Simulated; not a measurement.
# SnSe2/SnSe2/SnSe2 (1T multilayer): the gap up the ladder of methods

Which level of theory is worth its cost for the gap of SnSe2/SnSe2/SnSe2 (1T multilayer)?

Calculated with an electronic-structure code; density functionals, hybrids and G0W0, plane waves, PAW.

### 1. The structure

The cell holds 9 atoms: 3 Sn and 6 Se. Its edges and angles: a = 3.839 Å, b = 3.839 Å, c = 53.500 Å, α = 90.0°, β = 90.0°, γ = 120.0°. It derives from Se2Sn1. Regions: layer 1 (SnSe2), 3 atoms (1 Sn and 2 Se); layer 2 (SnSe2), 3 atoms (1 Sn and 2 Se); layer 3 (SnSe2), 3 atoms (1 Sn and 2 Se). Vacuum lies along c.

The structure was relaxed with PBE-D3(BJ). At the settings of the band run the largest force is still 0.10 eV/Å. The runs that relaxed it are not among those shown. The Coulomb interaction is cut off across the vacuum.

### 2. PBE on the 6×6×1 mesh

The cheap functional maps the bands first; the places of the edges decide which points the dearer methods must see.

This step: DFT, PBE, plane waves, PAW; PAW set soft_1.

input.yaml reads:

```yaml
crystal:
  lattice:
    - [3.839242857, 0.0, 0.0]
    - [-1.9196214285, 3.3248818455, 0.0]
    - [0.0, 0.0, 53.5]
  atoms:
    - { symbol: Sn, position: [0.0, 0.0, 0.3879636365] }
    - { symbol: Se, position: [0.3333333333, 0.6666666667, 0.4177533485] }
    - { symbol: Se, position: [0.6666666667, 0.3333333333, 0.3581780851] }
    - { symbol: Sn, position: [0.0, 0.0, 0.5] }
    - { symbol: Se, position: [0.3333333333, 0.6666666667, 0.5297559054] }
    - { symbol: Se, position: [0.6666666667, 0.3333333333, 0.4702440946] }
    - { symbol: Sn, position: [0.0, 0.0, 0.6120363635] }
    - { symbol: Se, position: [0.3333333333, 0.6666666667, 0.6418219149] }
    - { symbol: Se, position: [0.6666666667, 0.3333333333, 0.5822466515] }
  periodic: [true, true, false]
kpoints:
  mp_grid: { grid: [6, 6, 1] }
  band_path:
    path:
      - [0, 0, 0]
      - [0.5, 0, 0]
      - [0.3333333333333, 0.3333333333333, 0]
      - [0, 0, 0]
    npoints: 10
hamiltonian:
  xc: pbe
  pseudopotentials: { kind: paw, paw: { folder: soft_1 } }
scf:
  occupations: { method: fermi_dirac, width: 0.02 }
  n_extra_bands: 7
output:
  eigenvalues: true
  forces: true
  stress: true
  write_density: true
  write_potential: true
  elf: true
  volumetric_format: npy
```

The run is started by

```console
> dft run input.yaml --threads 3 --pin off --max-ram 92160MiB --backend cuda --events-out ev --progress --plain --runs-dir out --devices 1 --max-vram 13GiB
```

Numbers of over 12 decimals in the logs are rounded to 6 here.

The program printed:

```text
scf.n_extra_bands = 7 over 69 filled bands (N_el = 138.0): the run solves 76 bands
GPUs: using 1 of 1 available (devices: 1).
Engine: dft, x86_64-unknown-linux-gnu
Pseudopotentials: kind: paw
Pseudopotential: Sn, paw, valence charge 14, recommended cutoff 420 eV (normal), soft_1/Sn.paw
Pseudopotential: Se, paw, valence charge 16, recommended cutoff 420 eV (normal), soft_1/Se.paw
Functional definition: PBE
  parameter kappa = 0.804
  parameter beta = 0.066725
  exchange = pbe_x(kappa = kappa, mu = beta*pi^2/3)
  correlation = pbe_c(beta = beta)
device memory: the entry about to start is reckoned to put 6.7 GiB on a device that reports 39.3 GiB free (of which the cap on the GPU budget leaves the run 13.0 GiB)
GPU FFT provider: cuFFT
GPU libraries: cuBLAS 13.8.2, cuFFT 12.4.0, cuSOLVER 12.3.4
Crystal: 9 atoms, lattice volume = 682.929 Å³
Basis set: ecut = 420 eV, 13307 PW (Γ), exchange–correlation on 54×54×720 points (8 copies of the dense FFT grid, shifted against one another)
Bands: 76, of which v1, the nominal top of the filled ones, is band 69 counted from 1 (68 counted from 0)
Symmetry: 12 space group operations
Space group: P-3m1 (ITA 164), of the structure as read, at distance tolerance 8.8e-5 Å
k-points: 7 of 36
Non-local potential: Sn, projectors of the file, l = 0: 2, l = 1: 2, l = 2: 2, l = 3: 1
Non-local potential: Se, projectors of the file, l = 0: 2, l = 1: 2, l = 2: 3, l = 3: 1
PAW form: soft (Blöchl's): semilocal exchange-correlation on the pseudo side does not see the compensation charge
PAW one-centre angular grid: Sn, 590 points (default); XC on 64 Gauss nodes
PAW one-centre angular grid: Se, 590 points (default); XC on 64 Gauss nodes
Initial density: superposition of atomic densities (neutral atoms: chi_scale 0, normalization atom)
Initial wavefunctions: pseudopotential atomic-orbital guess
GPU buffer pool allocated for 262440 grid points (all kernels)
GPU transforms: local potential and band sums: pruned to the plane-wave sphere, on 25×25×360
Functional: x = pbe(κ = 0.804, μ = 0.219515), c = pbe(β = 0.066725)
iter 1 solved again at ethr=2.16e-3 eV; its pass at ethr=3.10e-3 eV (dr2=2.99e0 eV) is discarded
SCF iter   1: F=—  HF=-50891.089540 eV  |F-HF|=—  |Δ(HF+E_count)|=         —  Δρ=1.72e-2  dr2=3.01e0  ethr=2.16e-3  ⟨swp⟩=1.7  Hψ=3314  notcnv=0
preconditioner: auto → Resta (q_TF=auto, 2.090 Å⁻¹)  ε∞=1.8  [insulator: Δε(μ)=0.979 eV  Ē_g=14.226 eV  σ=0.020 eV  W_gap=1.00  n_scr=124 (ndim 8)  ℏωp=12.5 eV  f_vac=0.653  D(μ)=0.00/eV (n_scr^D=0)  ε∞_Penn≈1.8  vacuum switching on, ρ_ref=1.5e-2 e/Å³]
SCF iter   2: F=—  HF=-50890.337719 eV  |F-HF|=—  |Δ(HF+E_count)|=   7.52e-1  Δρ=7.61e-3  dr2=3.74e-1  ethr=2.16e-3  ⟨swp⟩=4.4  Hψ=966  notcnv=0
SCF iter   3: F=—  HF=-50890.300906 eV  |F-HF|=—  |Δ(HF+E_count)|=   3.68e-2  Δρ=3.86e-3  dr2=9.76e-2  ethr=2.71e-4  ⟨swp⟩=3.4  Hψ=939  notcnv=0  defer=10
SCF iter   4: F=—  HF=-50890.331988 eV  |F-HF|=—  |Δ(HF+E_count)|=   3.11e-2  Δρ=1.91e-3  dr2=3.59e-1  ethr=7.07e-5  ⟨swp⟩=4.9  Hψ=907  notcnv=0  defer=10  recentre
SCF iter   5: F=—  HF=-50890.301782 eV  |F-HF|=—  |Δ(HF+E_count)|=   3.02e-2  Δρ=8.09e-4  dr2=1.83e-2  ethr=7.07e-5  ⟨swp⟩=4.0  Hψ=843  notcnv=0  defer=10
SCF iter   6: F=—  HF=-50890.301054 eV  |F-HF|=—  |Δ(HF+E_count)|=   7.29e-4  Δρ=1.71e-4  dr2=1.61e-4  ethr=1.33e-5  ⟨swp⟩=3.0  Hψ=829  notcnv=0  defer=10
SCF iter   7: F=—  HF=-50890.301108 eV  |F-HF|=—  |Δ(HF+E_count)|=   5.49e-5  Δρ=6.61e-5  dr2=4.34e-5  ethr=1.17e-7  ⟨swp⟩=3.4  Hψ=1177  notcnv=0  defer=10
SCF iter   8: F=—  HF=-50890.301533 eV  |F-HF|=—  |Δ(HF+E_count)|=   4.25e-4  Δρ=2.92e-5  dr2=1.02e-5  ethr=3.14e-8  ⟨swp⟩=2.7  Hψ=762  notcnv=0  defer=10
SCF iter   9: F=—  HF=-50890.301536 eV  |F-HF|=—  |Δ(HF+E_count)|=   2.63e-6  Δρ=5.58e-6  dr2=4.41e-7  ethr=7.40e-9  ⟨swp⟩=3.0  Hψ=828  notcnv=0  defer=10
SCF iter  10: F=-50890.301536 eV  HF=-50890.301536 eV  |F-HF|=4.58e-8  |Δ(HF+E_count)|=   2.04e-7  Δρ=2.22e-6  dr2=3.05e-8  ethr=7.25e-11  ⟨swp⟩=23.9  Hψ=6080  notcnv=0
SCF 1 converged in 10 iterations: F = -50890.301536 eV  dr2 = 3.05e-8
[...]
device memory: the entry about to start is reckoned to put 4.9 GiB on a device that reports 34.2 GiB free (of which the cap on the GPU budget leaves the run 13.0 GiB)
NSCF: frozen V_eff on 31 k-points
SCF converged after 10 iterations
Free energy (F): -50890.301536 eV
Harris-Foulkes:  -50890.301536 eV  (|F-HF|=4.58e-8)
Internal energy: -50890.301536 eV  (E = F + TS)
E sigma→0 (E₀):  -50890.301536 eV
Fermi energy:    -5.579003 eV
--- Per-component energies (eV) ---
  E_band       = -4502.951000
  E_kinetic    = 1168.792223
  E_local      = -1032231.884117  (includes V_loc(G=0)·N_el)
  E_nonlocal   = -1690.787737
  E_hartree    = 515570.338061
  E_xc         = -886.082118
  E_vxc        = -780.653640  (∫ρ·V_xc dr)
  E_paw        = -25895.115231  (= ΣΔE_a)
  E_vpaw       = -2109.066176  (= ΣTr[D̂ρ^β])
  E_aug_tail   = -0.001394  (compensation charges beyond the density's cutoff)
  E_ewald      = 493074.438778
  E_smearing   = -0.000000  (= −TS)
  E_closure    = -0.000000  (closes the sum)
  Σ components = -50890.301536   (vs F -50890.301536, Δ=0.00e0)
--- Forces (eV/Å), atoms counted from 1 ---
  atom   1  Sn    -0.00000000     0.00000000    -0.06768813
  atom   2  Se    -0.00000000     0.00000000    -0.02583247
  atom   3  Se     0.00000000    -0.00000000    -0.09690704
  atom   4  Sn     0.00000000     0.00000000     0.00000000
  atom   5  Se    -0.00000000     0.00000000    -0.00750867
  atom   6  Se     0.00000000    -0.00000000     0.00750867
  atom   7  Sn     0.00000000    -0.00000000     0.06768813
  atom   8  Se     0.00000000     0.00000000     0.09690704
  atom   9  Se     0.00000000    -0.00000000     0.02583247
  max |Σ_I F_I| component: 1.39e-17 eV/Å
--- 2D stress c σ (N/m, compression-positive) ---
        3.849076       0.000000       0.000000
        0.000000       3.849076       0.000000
        0.000000       0.000000       0.000000
  P = ½ c Tr σ = 3.8491 N/m
--- Band table (eV; the first three rows and the last of 7) ---
  k-point 0: bands = [... 65 lower, -6.1022, -6.1022, -6.0415, -6.0415, -4.8006, -4.1708, -3.5981, -2.9387, ... 3 higher]
  k-point 1: bands = [... 65 lower, -6.2106, -6.0396, -6.0070, -5.9279, -4.0158, -3.7966, -3.5913, -2.2522, ... 3 higher]
  k-point 2: bands = [... 65 lower, -6.4763, -6.3351, -6.2464, -6.0734, -4.9679, -4.6279, -4.4040, -1.9795, ... 3 higher]
  k-point 6: bands = [... 65 lower, -6.8673, -6.8673, -6.3429, -6.3429, -4.7623, -4.2439, -3.7311, -1.3038, ... 3 higher]
```

Elapsed: 10 s, on 1 × NVIDIA H100 80GB HBM3 (shared by 6 runs) with 3 threads of AMD EPYC 7R13 (Zen 3), shared host; peak memory 1.3 GiB; 10 s of CPU time.

This step gave:

```
filled bands                    : 69
gap                             : 0.6446 eV
valence top at                  : k = (0.100, 0.100, 0.000)
conduction bottom at            : M
least direct gap                : 0.9270 eV
cell height                     : 53.50 Å
thickness between outer atoms   : 15.17 Å
ionisation potential (top face) : 5.888 eV
electron affinity (top face)    : 5.243 eV
```

The gap is indirect, with the least direct gap 0.28 eV higher.

### 3. PBE+SOC on the 6×6×1 mesh

Spin-orbit coupling can split or shift the edges; a non-collinear run measures by how much.

This step: DFT, PBE with spin-orbit coupling, plane waves, PAW; PAW set soft_1.

Changes to input.yaml since step 2:

```diff
@@ -20,13 +20,17 @@
     path:
-      - [0, 0, 0]
-      - [0.5, 0, 0]
-      - [0.3333333333333, 0.3333333333333, 0]
-      - [0, 0, 0]
-    npoints: 10
+      - [0.0, 0.0, 0.0]
+      - [0.5, 0.0, 0.0]
+      - [0.3333333333, 0.3333333333, 0.0]
+      - [0.1, 0.1, 0.0]
+      - [0.45, 0.0, 0.0]
+    npoints: 1
 hamiltonian:
   xc: pbe
-  pseudopotentials: { kind: paw, paw: { folder: soft_1 } }
+  pseudopotentials: { kind: paw_fr, paw: { folder: soft_1 } }
 scf:
   occupations: { method: fermi_dirac, width: 0.02 }
-  n_extra_bands: 7
+  n_extra_bands: 14
+magnetization:
+  noncollinear: true
+  spin_orbit: true
 output:
@@ -35,5 +39 @@
   stress: true
-  write_density: true
-  write_potential: true
-  elf: true
-  volumetric_format: npy
```

The program printed:

```text
[...]
GPUs: using 1 of 1 available (devices: 1).
[...]
non-collinear run that drives no moment, with spin-orbit: no starting moment large enough to seed its density (crystal.atoms[].spin), no starting occupations that ask for one, no magnetisation constraint and no magnetic field, so the semilocal B_xc is pinned to zero
GPU FFT provider: cuFFT
GPU libraries: cuBLAS 13.8.2, cuFFT 12.4.0, cuSOLVER 12.3.4
Crystal: 9 atoms, lattice volume = 682.929 Å³
Basis set: ecut = 420 eV, 13307 PW (Γ), exchange–correlation on 54×54×720 points (8 copies of the dense FFT grid, shifted against one another)
Bands: 152, of which v1, the nominal top of the filled ones, is band 138 counted from 1 (137 counted from 0)
Symmetry: 12 space group operations + 12 with time reversal
[...]
k-points: 7 of 36
[...]
atom   5  Se     0.00000000     0.00000000    -0.00350724
  atom   6  Se     0.00000000    -0.00000000     0.00350724
  atom   7  Sn     0.00000000    -0.00000000     0.06724259
  atom   8  Se     0.00000000     0.00000000     0.10180564
  atom   9  Se     0.00000000    -0.00000000     0.02168294
  max |Σ_I F_I| component: 1.39e-17 eV/Å
--- 2D stress c σ (N/m, compression-positive) ---
        3.930255       0.000000       0.000000
       -0.000000       3.930255       0.000000
        0.000000       0.000000       0.000000
  P = ½ c Tr σ = 3.9303 N/m
--- Band table (eV; the first three rows and the last of 7) ---
  k-point 0: bands = [... 134 lower, -5.9642, -5.9642, -5.9037, -5.9037, -4.7817, -4.7817, -4.1534, -4.1534, ... 10 higher]
  k-point 1: bands = [... 134 lower, -6.0098, -6.0098, -5.8512, -5.8512, -4.0120, -4.0120, -3.7909, -3.7909, ... 10 higher]
  k-point 2: bands = [... 134 lower, -6.2012, -6.2012, -6.0399, -6.0399, -4.9547, -4.9547, -4.6164, -4.6164, ... 10 higher]
  k-point 6: bands = [... 134 lower, -6.3851, -6.3851, -6.2977, -6.2977, -4.7553, -4.7553, -4.2377, -4.2377, ... 10 higher]
[key lines of the parts left out:]
SCF converged after 10 iterations
Magnetization: |M| = 0.0000 μB,  M = (+0.0000, +0.0000, +0.0000) μB
Free energy (F): -50897.720555 eV
Fermi energy:    -5.531914 eV
```

The job ended after 22 s (1 × NVIDIA H100 80GB HBM3 (shared by 6 runs) with 3 threads; peak memory 1.5 GiB; 35 s of CPU time).

This step gave:

```
gap                             : 0.6258 eV
valence top at                  : k = (0.000, 0.167, 0.000)
conduction bottom at            : M
least direct gap                : 0.9355 eV
cell height                     : 53.50 Å
thickness between outer atoms   : 15.17 Å
ionisation potential (top face) : 5.851 eV
electron affinity (top face)    : 5.225 eV
```

The gap stands −0.02 eV against PBE.

### 4. HSE06 on the 6×6×1 mesh

The screened hybrid is the usual rung above semilocal functionals: a quarter of exact exchange, cut off beyond a few ångström.

This step: DFT, HSE06, plane waves, PAW; PAW set soft_1.

Changes to input.yaml since step 3:

```diff
@@ -27,13 +27,12 @@
 hamiltonian:
-  xc: pbe
-  pseudopotentials: { kind: paw_fr, paw: { folder: soft_1 } }
+  xc: hse06
+  pseudopotentials: { kind: paw, paw: { folder: soft_1 } }
 scf:
-  occupations: { method: fermi_dirac, width: 0.02 }
-  n_extra_bands: 14
-magnetization:
-  noncollinear: true
-  spin_orbit: true
+  occupations: { method: fixed }
+  n_extra_bands: 7
 output:
   eigenvalues: true
-  forces: true
-  stress: true
+  write_density: true
+  write_potential: true
+  elf: true
+  volumetric_format: npy
```

The program printed:

```text
[...]
GPUs: using 1 of 1 available (devices: 1).
[...]
davidson cushion auto → on  (no smearing: the cushion is to keep the highest requested band from converging to the state above it; pin scf.eigensolver.cushion to override)
[...]
GPU FFT provider: cuFFT
GPU libraries: cuBLAS 13.8.2, cuFFT 12.4.0, cuSOLVER 12.3.4
Crystal: 9 atoms, lattice volume = 682.929 Å³
Basis set: ecut = 420 eV, 13307 PW (Γ)
[...]
k-point 0: bands = [... 65 lower, -6.6496, -6.6496, -6.5809, -6.5809, -4.6183, -3.9928, -3.3745, -2.6740, ... 3 higher]
  k-point 1: bands = [... 65 lower, -6.7638, -6.5823, -6.5644, -6.4586, -3.8253, -3.5852, -3.3586, -1.9537, ... 3 higher]
  k-point 2: bands = [... 65 lower, -7.0550, -6.9144, -6.8094, -6.6190, -4.8612, -4.4995, -4.2551, -1.6620, ... 3 higher]
  k-point 6: bands = [... 65 lower, -7.5018, -7.5018, -6.9297, -6.9297, -4.6288, -4.0571, -3.4820, -0.9593, ... 3 higher]
  the weakly bound empty levels are not read free of the cell's end (exact_exchange)
[key lines of the parts left out:]
Free energy (F): -50911.637056 eV
Fermi energy:    -6.458553 eV
```

Elapsed: 1.9 min, on 1 × NVIDIA H100 80GB HBM3 (shared by 6 runs) with 3 threads; peak memory 2.5 GiB; 3.1 min of CPU time.

Numbers from this step:

```
gap                             : 1.272 eV
valence top at                  : k = (0.100, 0.100, 0.000)
conduction bottom at            : M
least direct gap                : 1.562 eV
ionisation potential (top face) : 6.434 eV
electron affinity (top face)    : 5.161 eV
```

The gap stands +0.63 eV against PBE.

[end of part 1 of 2]

[Paths, hosts, dates, memory and timing lines, banners, echoed tables and standing remarks are left out of the program output.]

[Logs are printed without paths, hosts, clocks, repeated set-up lines and the standing remarks that a program may print on its own settings, such as how far it seeks lower states.]

[Runs of the session that timed out or met a known fault of the program may be left out.]

[Cells called generated may have been cut or substituted from an entry of the Crystallography Open Database or the Materials Project.]

[Hosts, paths, dates, database ids (printed as entryN), source tags and the programs' standing remarks are cut or masked in the printed files.]
